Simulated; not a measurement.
# Calculated records

**Ag wire along [110], 19 atoms a period: bands along the axis**

The cell holds 19 atoms: 19 Ag. Its edges and angles: a = 15.100 Å, b = 18.538 Å, c = 2.879 Å, α = 90.0°, β = 90.0°, γ = 90.0°. Vacuum lies along a and b. The structure's axis is c.

```
method                                                      : DFT PBE, plane waves, PAW; relaxation of a wire's period; PAW set soft_1 (and 1 further level or step)
program                                                     : unnamed code
settings of one run                                         : cutoff 420 eV, 1×1×28 k-mesh, Fermi-Dirac occupations, smearing width 0.05 eV, PAW set soft 1
cost                                                        : 2 runs, 12 min in all on 4 threads of Arm Neoverse V1, shared host (the runs of this entry)
notes                                                       : Values taken over the cell’s volume include its vacuum.
cell length, PBE                                            : 2.879 Å
ballistic conductance by band crossings, a lower bound, PBE : 14 G₀
```

Under PBE the cell's length is 2.88 Å, and the bands cross the Fermi level 14 times between Γ and Z, which gives a perfect wire at least 14 G₀ (opposite crossings within one step of the path cancel in such a count).

[Logs are printed without paths, hosts, clocks, repeated set-up lines and the standing remarks that a program may print on its own settings, such as how far it seeks lower states.]

[Hosts, paths, dates, database ids (printed as entryN), source tags and the programs' standing remarks are cut or masked in the printed files.]
